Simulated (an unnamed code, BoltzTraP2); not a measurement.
# Carriers in Li3SI (invented, antiperovskite type)

How do electrons and holes move in Li3SI (invented, antiperovskite type)? Find the band edges, their curvature and the transport coefficients against doping.

Program: the unnamed code. Level of theory: DFT LDA, scalar-relativistic, plane waves, PAW. Results are calculated unless marked as measured.

**1. The starting structure**

The structure is cubic, space group Pm-3m (No. 221). The conventional cell has a = 5.200 Å, b = 5.200 Å, c = 5.200 Å, α = 90.00°, β = 90.00°, γ = 90.00°. Nearest to I lie 12 Li at 3.68 Å. Nearest to S lie 6 Li at 2.60 Å. Li has 2 S at 2.60 Å nearest. Farther neighbours and most contacts between anions are not listed.

**2. A first look on a coarse mesh**

A cheap first run: it tells metal from semiconductor and sets the mesh and the occupations of what follows.

input.yaml reads:

```yaml
crystal:
  lattice:
    - [5.2, 0.0, 0.0]
    - [0.0, 5.2, 0.0]
    - [0.0, 0.0, 5.2]
  atoms:
    - { symbol: I, position: [0.0, 0.0, 0.0] }
    - { symbol: S, position: [0.5, 0.5, 0.5] }
    - { symbol: Li, position: [0.5, 0.5, 0.0] }
    - { symbol: Li, position: [0.5, 0.0, 0.5] }
    - { symbol: Li, position: [0.0, 0.5, 0.5] }
kpoints:
  mp_grid: { grid: [4, 4, 4] }
hamiltonian:
  xc: lda
scf:
  occupations: { method: gaussian, width: 0.1 }
output:
  forces: true
  stress: true
  eigenvalues: true
```

Run with:

```bash
dft run input.yaml --threads 4 --pin off --max-ram 9216MiB --backend cpu --events-out ev --progress --plain --runs-dir out
```

Numbers of over 12 decimals in the logs are rounded to 6 here.

Output:

```text
Engine: dft, aarch64-unknown-linux-gnu
Pseudopotentials: kind: paw
Pseudopotential: I, paw, valence charge 17, recommended cutoff 420 eV (normal), I.paw
Pseudopotential: S, paw, valence charge 6, recommended cutoff 420 eV (normal), S.paw
Pseudopotential: Li, paw, valence charge 3, recommended cutoff 420 eV (normal), Li.paw
Functional definition: SPW92
  exchange = slater_x
  correlation = pw_c
Crystal: 5 atoms, lattice volume = 140.608 Å³
Basis set: ecut = 420 eV, 2777 PW (Γ)
Bands: 21, of which v1, the nominal top of the filled ones, is band 16 counted from 1 (15 counted from 0)
Symmetry: 48 space group operations
Space group: Pm-3m (ITA 221), of the structure as read, at distance tolerance 5.2e-5 Å
k-points: 10 of 64
Non-local potential: I, projectors of the file, l = 0: 2, l = 1: 2, l = 2: 2, l = 3: 2
Non-local potential: S, projectors of the file, l = 0: 2, l = 1: 2, l = 2: 2
Non-local potential: Li, projectors of the file, l = 0: 3, l = 1: 2, l = 2: 1
PAW form: soft (Blöchl's): semilocal exchange-correlation on the pseudo side does not see the compensation charge
PAW frozen core: I, regenerated for the run's functional, and the local potential with it (the file was generated under x = pbe(κ = 0.804, μ = 0.219515), c = pbe(β = 0.066725))
PAW frozen core: S, regenerated for the run's functional, and the local potential with it (the file was generated under x = pbe(κ = 0.804, μ = 0.219515), c = pbe(β = 0.066725))
PAW one-centre angular grid: I, 590 points (default); XC on 64 Gauss nodes
PAW one-centre angular grid: S, 110 points (default); XC on 64 Gauss nodes
PAW one-centre angular grid: Li, 110 points (default); XC on 64 Gauss nodes
Initial density: superposition of atomic densities (neutral atoms: chi_scale 0, normalization atom), corrected by the library's trained network
Initial wavefunctions: pseudopotential atomic-orbital guess
Functional: x = slater, c = lda
SCF iter   1: F=—  HF=-8835.690639 eV  |F-HF|=—  |Δ(HF+E_count)|=         —  Δρ=4.16e-3  dr2=1.52e-2  ethr=1.77e-3  ⟨swp⟩=6.1  Hψ=1066  notcnv=0
preconditioner: auto → Resta (q_TF=auto, 2.132 Å⁻¹)  ε∞=3.1  [insulator: Δε(μ)=2.645 eV  Ē_g=8.605 eV  σ=0.100 eV  W_gap=1.00  n_scr=26 (ndim 8)  ℏωp=12.5 eV  f_vac=0.000  D(μ)=0.00/eV (n_scr^D=0)  ε∞_Penn≈3.1]
SCF iter   2: F=—  HF=-8835.678099 eV  |F-HF|=—  |Δ(HF+E_count)|=   1.25e-2  Δρ=2.05e-3  dr2=3.50e-3  ethr=4.74e-5  ⟨swp⟩=2.0  Hψ=475  notcnv=0
SCF iter   3: F=—  HF=-8835.675463 eV  |F-HF|=—  |Δ(HF+E_count)|=   2.64e-3  Δρ=3.14e-4  dr2=2.48e-4  ethr=1.09e-5  ⟨swp⟩=2.0  Hψ=230  notcnv=0
automatic band count: iteration 3 solves 20 bands in place of 21: the levels show a gap, and the empty bands left out lie too high to hold charge; the band table lists the bands solved (type scf.n_extra_bands for more)
SCF iter   4: F=—  HF=-8835.675441 eV  |F-HF|=—  |Δ(HF+E_count)|=   2.15e-5  Δρ=1.33e-4  dr2=3.06e-5  ethr=7.75e-7  ⟨swp⟩=2.0  Hψ=251  notcnv=0
SCF iter   5: F=—  HF=-8835.675438 eV  |F-HF|=—  |Δ(HF+E_count)|=   3.42e-6  Δρ=2.46e-5  dr2=7.54e-7  ethr=9.57e-8  ⟨swp⟩=2.0  Hψ=270  notcnv=0
SCF iter   6: F=-8835.675438 eV  HF=-8835.675438 eV  |F-HF|=3.86e-8  |Δ(HF+E_count)|=   5.29e-7  Δρ=5.83e-6  dr2=6.63e-8  ethr=3.13e-10  ⟨swp⟩=7.2  Hψ=964  notcnv=0
SCF 1 converged in 6 iterations: F = -8835.675438 eV  dr2 = 6.63e-8
  greatest PAW one-centre occupation: 1.000 electrons in one spin orbital (limit 2), on the I atom at site 0 (counted from 0), in its partial waves of l = 2
SCF converged after 6 iterations
Free energy (F): -8835.675438 eV
Harris-Foulkes:  -8835.675438 eV  (|F-HF|=3.86e-8)
Internal energy: -8835.675438 eV  (E = F + TS)
E sigma→0 (E₀):  -8835.675438 eV
Fermi energy:    2.131471 eV
--- Per-component energies (eV) ---
  E_band       = -725.757871
  E_kinetic    = 356.161960
  E_local      = -2959.619679  (includes V_loc(G=0)·N_el)
  E_nonlocal   = -156.041494
  E_hartree    = 1374.118055
  E_xc         = -252.851107
  E_vxc        = -254.613750  (∫ρ·V_xc dr)
  E_paw        = -5284.343395  (= ΣΔE_a)
  E_vpaw       = -459.895821  (= ΣTr[D̂ρ^β])
  E_aug_tail   = 0.000041  (compensation charges beyond the density's cutoff)
  E_ewald      = -1914.034233
  E_core_change = 0.934413  (= ΣΔE_core)
  E_smearing   = -0.000000  (= −TS)
  E_closure    = -0.000000  (closes the sum)
  Σ components = -8835.675438   (vs F -8835.675438, Δ=0.00e0)
--- Forces (eV/Å), atoms counted from 1 ---
  atom   1  I     -0.00000000    -0.00000000     0.00000000
  atom   2  S      0.00000000    -0.00000000     0.00000000
  atom   3  Li     0.00000000    -0.00000000     0.00000000
  atom   4  Li    -0.00000000    -0.00000000     0.00000000
  atom   5  Li     0.00000000    -0.00000000    -0.00000000
  max |Σ_I F_I| component: 1.70e-29 eV/Å
--- Stress (GPa, compression-positive) ---
       -5.532272       0.000000       0.000000
        0.000000      -5.532272       0.000000
        0.000000       0.000000      -5.532272
  P = ⅓ Tr σ = -5.5323 GPa (-55.323 kbar)
--- Band table (eV; the first three rows and the last of 10) ---
  k-point 0: bands = [... 12 lower, -0.6052, 0.6278, 0.6278, 0.6278, 3.4669, 5.4203, 5.4203, 8.7149]
  k-point 1: bands = [... 12 lower, -0.4291, 0.1660, 0.4527, 0.4527, 4.3222, 5.5738, 6.0904, 7.4516]
  k-point 2: bands = [... 12 lower, -0.0077, -0.0077, 0.0281, 0.0281, 5.4855, 5.7965, 6.2926, 7.2503]
  k-point 9: bands = [... 12 lower, -0.6399, 0.0080, 0.0080, 0.0080, 6.4744, 6.4744, 6.4744, 7.0306]
```

The job ended after 0.55 s (4 threads of Arm Neoverse V2, shared host; peak memory 0.38 GiB).

In the SCF lines HF is the Harris–Foulkes energy and dr2 the Hartree energy of the density residual, in eV; the loop may stop once dr2 is under the threshold and the program's other checks hold. Hψ counts applications of the Hamiltonian.

A gap read on the k-mesh alone can miss the band edges.

Numbers from this step:

- free energy: -8835.6754 eV
- pressure: -5.532 GPa
- energy per atom: -1767.1351 eV
- volume per atom: 28.12 Å³
- VBM k: 0, -0.5, -0.5
- CBM k: 0, 0, 0
- gap on the ground-state mesh: 2.678 eV
- direct gap on the ground-state mesh: 2.839 eV

The cell starts stretched (-5.5 GPa), and the mesh shows a gap of 2.68 eV.

**3. Relaxing the structure**

Gaps and masses hang on the geometry, which is therefore relaxed at this level first.

input.yaml, the sections that differ from step 2:

```yaml
kpoints:
  mp_grid: { grid: [6, 6, 6] }
scf:
  occupations: { method: gaussian, width: 0.02 }
output:
  forces: true
  stress: true
  eigenvalues: true
  write_density: true
  write_potential: true
  elf: true
  volumetric_format: npy
relax:
  adjacent_minimum: "off"
  f_tol: 0.005
  max_steps: 80
  cell: { stress_tol: 0.05 }
# crystal, hamiltonian: as in step 2
```

Output:

```text
[...]
Crystal: 5 atoms, lattice volume = 140.608 Å³
Basis set: ecut = 420 eV, 2777 PW (Γ)
Bands: 21, of which v1, the nominal top of the filled ones, is band 16 counted from 1 (15 counted from 0)
Symmetry: 48 space group operations
[...]
k-points: 20 of 216
[...]
SCF iter   1: F=—  HF=-8835.691111 eV  |F-HF|=—  |Δ(HF+E_count)|=         —  Δρ=4.16e-3  dr2=1.52e-2  ethr=1.77e-3  ⟨swp⟩=6.3  Hψ=2270  notcnv=0
[...]
SCF iter   6: F=-8835.675927 eV  HF=-8835.675927 eV  |F-HF|=3.38e-8  |Δ(HF+E_count)|=   4.87e-7  Δρ=5.07e-6  dr2=4.94e-8  ethr=3.13e-10  ⟨swp⟩=13.6  Hψ=3025  notcnv=0
SCF 1 converged in 6 iterations: F = -8835.675927 eV  dr2 = 4.94e-8
[...]
relax step   1: F+E_penalty+E_count = -8835.67592697 eV  Δ(F+E_penalty+E_count) = +0.000e0 eV  max|allowed force component| = 5.223e-30 eV/Å  Δτ_max = 0.0000 Å  P = -5.534 GPa  Ω = 140.608 Å³  (6 SCF iters, dr2 threshold 1.00e-7 eV, accepted)
Crystal: 5 atoms, lattice volume = 121.030 Å³
Basis set: ecut = 420 eV, 2373 PW (Γ)
[...]
iter 1 solved again at ethr=3.78e-4 eV; its pass at ethr=3.10e-3 eV (dr2=1.21e-1 eV) is discarded
[...]
SCF iter   6: F=-8836.298087 eV  HF=-8836.298087 eV  |F-HF|=1.31e-7  |Δ(HF+E_count)|=   1.51e-6  Δρ=1.21e-5  dr2=2.16e-7  ethr=1.56e-9  ⟨swp⟩=13.1  Hψ=3225  notcnv=0
SCF 2 converged in 6 iterations: F = -8836.298087 eV  dr2 = 2.16e-7
  Residual-converged pass: ⟨swp⟩=1.1  Hψ=501  notcnv=0  max |occ|·‖R‖ = 7.0e-9 eV (tolerance 1.0e-8 eV)  dr2=2.16e-7  dr2_onsite=6.97e-8  max |Δocc| = 0.0e0
relax step   2: F+E_penalty+E_count = -8836.29808702 eV  Δ(F+E_penalty+E_count) = -6.222e-1 eV  max|allowed force component| = 1.325e-29 eV/Å  Δτ_max = 0.0000 Å  P = -4.401 GPa  Ω = 121.030 Å³  energy of the carried Pulay correction = +1.476e-3 eV  (6 SCF iters, dr2 threshold 5.00e-7 eV, accepted)
Crystal: 5 atoms, lattice volume = 103.360 Å³
Basis set: ecut = 420 eV, 2007 PW (Γ)
[...]
SCF iter   6: F=-8836.651106 eV  HF=-8836.651106 eV  |F-HF|=1.23e-7  |Δ(HF+E_count)|=   6.84e-7  Δρ=1.20e-5  dr2=1.72e-7  ethr=1.56e-9  ⟨swp⟩=13.5  Hψ=3461  notcnv=0
SCF 3 converged in 6 iterations: F = -8836.651106 eV  dr2 = 1.72e-7
[...]
relax step   3: F+E_penalty+E_count = -8836.65110633 eV  Δ(F+E_penalty+E_count) = -3.530e-1 eV  max|allowed force component| = 1.095e-30 eV/Å  Δτ_max = 0.0000 Å  P = -1.536 GPa  Ω = 103.360 Å³  energy of the carried Pulay correction = +3.013e-3 eV  (6 SCF iters, dr2 threshold 5.00e-7 eV, accepted)
[...]
relax step   4: F+E_penalty+E_count = -8836.67408324 eV  Δ(F+E_penalty+E_count) = -2.298e-2 eV  max|allowed force component| = 1.218e-30 eV/Å  Δτ_max = 0.0000 Å  P = +0.730 GPa  Ω = 95.873 Å³  energy of the carried Pulay correction = +3.734e-3 eV  (6 SCF iters, dr2 threshold 5.00e-7 eV, accepted)
[...]
relax step   5: F+E_penalty+E_count = -8836.67854459 eV  Δ(F+E_penalty+E_count) = -4.461e-3 eV  max|allowed force component| = 4.996e-30 eV/Å  Δτ_max = 0.0000 Å  P = -0.059 GPa  Ω = 98.164 Å³  energy of the carried Pulay correction = +3.509e-3 eV  (5 SCF iters, dr2 threshold 5.00e-7 eV, accepted)
[...]
relax step   6: F+E_penalty+E_count = -8836.67859494 eV  Δ(F+E_penalty+E_count) = -5.035e-5 eV  max|allowed force component| = 1.443e-30 eV/Å  Δτ_max = 0.0000 Å  P = -0.002 GPa  Ω = 97.989 Å³  energy of the carried Pulay correction = +3.526e-3 eV  (5 SCF iters, dr2 threshold 8.69e-9 eV, accepted)
[...]
SCF iter   5: F=-8836.676058 eV  HF=-8836.676058 eV  |F-HF|=1.09e-11  |Δ(HF+E_count)|=  1.64e-10  Δρ=1.52e-7  dr2=2.53e-11  ethr=1.00e-12  ⟨swp⟩=7.7  Hψ=2148  notcnv=0
SCF 7 converged in 5 iterations: F = -8836.676058 eV  dr2 = 2.53e-11
relax step   7: F+E_penalty+E_count = -8836.67605822 eV  Δ(F+E_penalty+E_count) = +2.537e-3 eV  max|allowed force component| = 2.692e-30 eV/Å  Δτ_max = 0.0000 Å  P = -0.013 GPa  Ω = 97.989 Å³  stress off target by 1.29e-2 GPa  SCF on the basis re-selected at this cell (its energy is not comparable with the rows above)  (5 SCF iters)
basis re-selected at this cell: Δ(F+E_penalty+E_count) = +2.537e-3 eV, ΔP = -0.011 GPa vs the last step (what re-selecting the basis moved, of the pressure what is left beyond the Pulay correction that the steps carried, after the strain that the cell walked since its last selection, with what the two solves' SCF thresholds leave and, on support functions, any second-order correction that the steps lacked; it is no measure of the basis error at this ecutwfc). The dense FFT grid was sized anew with the basis: this SCF ran on 32×32×32 points, the steps before it on 36×36×36, so part of this shift can come from that change (see relax.cell in the input reference). [rest of the remark cut]
SCF converged after 5 iterations
Free energy (F): -8836.676058 eV
[...]
Internal energy: -8836.676058 eV  (E = F + TS)
E sigma→0 (E₀):  -8836.676058 eV
Fermi energy:    5.151977 eV
[...]
--- Stress (GPa, compression-positive) ---
       -0.012901      -0.000000      -0.000000
       -0.000000      -0.012901      -0.000000
       -0.000000      -0.000000      -0.012901
  P = ⅓ Tr σ = -0.0129 GPa (-0.129 kbar)
--- Band table (eV; the first three rows and the last of 20) ---
  k-point 0: bands = [... 12 lower, 1.1217, 3.2767, 3.2767, 3.2767, 7.3568, 8.0938, 8.0938, 11.8356, ... 1 higher]
  k-point 1: bands = [... 12 lower, 1.2483, 2.8830, 3.1276, 3.1276, 7.8494, 8.1216, 8.7054, 10.7869, ... 1 higher]
  k-point 2: bands = [... 12 lower, 1.6048, 2.2651, 2.7162, 2.7162, 8.1830, 8.7459, 10.2727, 10.3537, ... 1 higher]
  k-point 19: bands = [... 12 lower, 1.0615, 2.1485, 2.1485, 2.1485, 10.3146, 10.3146, 10.3146, 10.8061, ... 1 higher]
--- Relaxed structure (6 steps of the walk, 6 accepted, 1 SCFs on fresh bases) ---
  F+E_penalty+E_count = -8836.67605822 eV   max|allowed force component| = 2.692e-30 eV/Å   (the final SCF, on the basis selected at the relaxed cell)
  cell:  # Å, volume = 97.9892 Å³
    - [4.610267, 0, 0]
    - [0, 4.610267, 0.0]
    - [0, 0, 4.610267]
  atoms:
    - { symbol: I, position: [0, 0, 0] }
    - { symbol: S, position: [0.5, 0.5, 0.5] }
    - { symbol: Li, position: [0.5, 0.5, 0] }
    - { symbol: Li, position: [0.5, 0, 0.5] }
    - { symbol: Li, position: [0, 0.5, 0.5] }
```

The job ended after 6.3 s (4 threads; peak memory 0.45 GiB).

The steps of the relaxation:

```
step  energy less that of the first step (eV)  largest force component (eV/Å)  pressure (GPa)  volume (Å³)
   1                                   0.0000                          0.0000           -5.53       140.61
   2                                  -0.6222                          0.0000           -4.40       121.03
   3                                  -0.9752                          0.0000           -1.54       103.36
   4                                  -0.9982                          0.0000            0.73        95.87
   5                                  -1.0026                          0.0000           -0.06        98.16
   6                                  -1.0027                          0.0000            0.00        97.99
  7*                                  -1.0001                          0.0000           -0.01        97.99
```

Relaxation steps marked * repeat the geometry before them on a plane-wave basis chosen anew for their cell, so energy and pressure can jump there.

The run keeps the 48 symmetry operations that it works with, so distortions that break them were not tested.

```
conventional cell, symmetrised  before  after   change
                         a (Å)   5.200  4.610  -11.3 %
                         b (Å)   5.200  4.610  -11.3 %
                         c (Å)   5.200  4.610  -11.3 %
              volume (Å³/atom)   28.12  19.60  -30.3 %
```

Numbers from this step:

- free energy: -8836.6761 eV
- pressure: -0.01290 GPa
- energy per atom: -1767.3352 eV
- volume per atom: 19.60 Å³
- CBM k: 0, -0.5, -0.5
- gap on the ground-state mesh: 3.226 eV
- direct gap on the ground-state mesh: 3.226 eV

Electrostatic potential energy in the ac plane at fractional y = 0.500, with atoms of S and Li within 0.2 Å of it. With pseudopotentials it is smooth inside the atoms' cores, unlike the true potential.

Ten even steps from '_' (-32 eV) to '@' (8 eV), each cell a mean:
```
@@@@@@@@%%**::..--##@@@@@@@@
@@@@@@@@@@%%****##%%@@@@@@@@
@@@@@@@@@@@@%%%%@@@@@@@@@@@@
%%@@@@@@@@%%####%%@@@@@@@@%%
++##%%@@%%++::..--##@@@@%%**
..--##%%##..__..__==%%%%**::
__::##%%**....::__--%%%%++..
--++%%@@%%--____..++%%@@##==
##%%@@@@@@##++==**%%@@@@@@%%
@@@@@@@@@@@@%%%%@@@@@@@@@@@@
@@@@@@@@@@@@%%##%%@@@@@@@@@@
@@@@@@@@@@##==--++%%@@@@@@@@
@@@@@@@@%%++..__::##@@@@@@@@
```
Columns run along a (4.6 Å; values clipped at the 3rd and 97th percentile), rows up along c (4.6 Å). Atoms in or near the plane, at fractional coordinates: S at (0.50, 0.50), Li at (0.50, 0.00), Li at (0.00, 0.50).

ELF in the ac plane at fractional y = 0.500, with atoms of S and Li within 0.2 Å of it. It is the smooth field of the valence electrons, not physical close to the nuclei.

Ten even steps from '0' (0.12 × 1e-1) to '9' (9.88 × 1e-1), each cell a mean:
```
00000178500000
00000011000000
00024555553100
00147888876300
20168887887401
94168732588317
96168720488328
62168865788404
00157888887300
00135777765200
00012211221000
00000045200000
00000399710000
```
Columns run along a (4.6 Å), rows up along c (4.6 Å). Atoms in or near the plane, at fractional coordinates: S at (0.50, 0.50), Li at (0.50, 0.00), Li at (0.00, 0.50).

Valence density in the ac plane at fractional y = 0.500, with atoms of S and Li within 0.2 Å of it. It is the smooth field of the valence electrons, not physical close to the nuclei.

Ten steps, logarithmic in the rise over the least value, from '_' (0.0 e/Å³) to '@' (7.4 e/Å³), each cell a mean:
```
__________--##%%**..________
__________..--==::..________
________..::::--::::..______
______..::--======--::..____
==::..::--++++++++==--....--
@@**::--==++++==++++==::==##
@@##----==++==::++++==::==%%
**==..::==++++++++++--::::++
..__..::--==++++++==::..____
______..::::------::..______
________....::::::..________
__________::**##==..________
__________==%%@@##::________
```
Columns run along a (4.6 Å), rows up along c (4.6 Å). Atoms in or near the plane, at fractional coordinates: S at (0.50, 0.50), Li at (0.50, 0.00), Li at (0.00, 0.50).

**4. Relaxation**

This relaxation starts from the cell in which the run before ended, with a plane-wave basis chosen for that cell.

input.yaml, the sections that differ from step 3:

```yaml
crystal:
  lattice:
    - [4.6102669576, 0.0, 0.0]
    - [0.0, 4.6102669576, 0.0]
    - [0.0, 0.0, 4.6102669576]
  atoms:
    - { symbol: I, position: [0.0, 0.0, 0.0] }
    - { symbol: S, position: [0.5, 0.5, 0.5] }
    - { symbol: Li, position: [0.5, 0.5, 0.0] }
    - { symbol: Li, position: [0.5, 0.0, 0.5] }
    - { symbol: Li, position: [0.0, 0.5, 0.5] }
output:
  forces: true
  stress: true
  eigenvalues: true
# kpoints, hamiltonian, scf, relax: as in step 3
```

Output:

```text
[...]
Crystal: 5 atoms, lattice volume = 97.989 Å³
Basis set: ecut = 420 eV, 1935 PW (Γ)
Bands: 21, of which v1, the nominal top of the filled ones, is band 16 counted from 1 (15 counted from 0)
Symmetry: 48 space group operations
[...]
k-points: 20 of 216
[...]
cell:  # Å, volume = 97.9892 Å³
    - [4.6102669576, 0.0, 0.0]
    - [0.0, 4.6102669576, 0.0]
    - [0.0, 0.0, 4.6102669576]
  atoms:
    - { symbol: I, position: [0.0, 0.0, 0.0] }
    - { symbol: S, position: [0.500000, 0.500000, 0.500000] }
    - { symbol: Li, position: [0.500000, 0.500000, 0.0] }
    - { symbol: Li, position: [0.500000, 0.0, 0.500000] }
    - { symbol: Li, position: [0.0, 0.500000, 0.500000] }
[key lines of the parts left out:]
SCF converged after 4 iterations
Free energy (F): -8836.676058 eV
Fermi energy:    5.151978 eV
P = ⅓ Tr σ = -0.0129 GPa (-0.129 kbar)
```

Run time: 1.3 s. Hardware: 4 threads; peak memory 0.4 GiB.

Little changed from the start: no atom moved by 0.005 Å and no cell edge by 0.1 %.

Numbers from this step:

* pressure: -0.01291 GPa

**5. Tight relaxation**

The runs that follow take small differences, which need a base closer to rest than an ordinary relaxation gives.

Changes to input.yaml since step 4:

```diff
@@ -16,3 +16,3 @@
 scf:
-  occupations: { method: gaussian, width: 0.02 }
+  occupations: { method: fixed }
 output:
@@ -23,4 +23,4 @@
   adjacent_minimum: "off"
-  f_tol: 0.005
-  max_steps: 80
-  cell: { stress_tol: 0.05 }
+  f_tol: 0.001
+  max_steps: 60
+  cell: { stress_tol: 0.01 }
```

Output:

```text
[...]
Crystal: 5 atoms, lattice volume = 97.989 Å³
Basis set: ecut = 420 eV, 1935 PW (Γ)
Bands: 21, of which v1, the nominal top of the filled ones, is band 16 counted from 1 (15 counted from 0)
Symmetry: 48 space group operations
[...]
k-points: 20 of 216
[...]
--- Relaxed structure (2 steps of the walk, 2 accepted, 1 SCFs on fresh bases) ---
[...]
cell:  # Å, volume = 97.9638 Å³
    - [4.609869, 0, 0]
    - [0, 4.609869, 0]
    - [0, 0, 4.609869]
  atoms:
    - { symbol: I, position: [0, 0, 0] }
    - { symbol: S, position: [0.5, 0.5, 0.5] }
    - { symbol: Li, position: [0.5, 0.5, 0.0] }
    - { symbol: Li, position: [0.5, 0, 0.5] }
    - { symbol: Li, position: [0, 0.5, 0.5] }
[key lines of the parts left out:]
SCF converged after 6 iterations
Free energy (F): -8836.676062 eV
Fermi energy:    3.541488 eV
P = ⅓ Tr σ = -0.0046 GPa (-0.046 kbar)
```

Elapsed: 1.9 s, on 4 threads; peak memory 0.4 GiB; 6.4 s of CPU time.

Little changed from the start: no atom moved by 0.005 Å and no cell edge by 0.1 %.

This step gave:

```
pressure        : -0.004609 GPa
volume per atom : 19.59 Å³
```

(Continued in part 2 of 4.)

[Launcher and loader lines and one remark on files are left out of these logs.]

[Logs are printed without paths, hosts, clocks, repeated set-up lines and the standing remarks that a program may print on its own settings, such as how far it seeks lower states.]

[Hosts, paths, dates, database ids (printed as entryN), source tags and the programs' standing remarks are cut or masked in the printed files.]
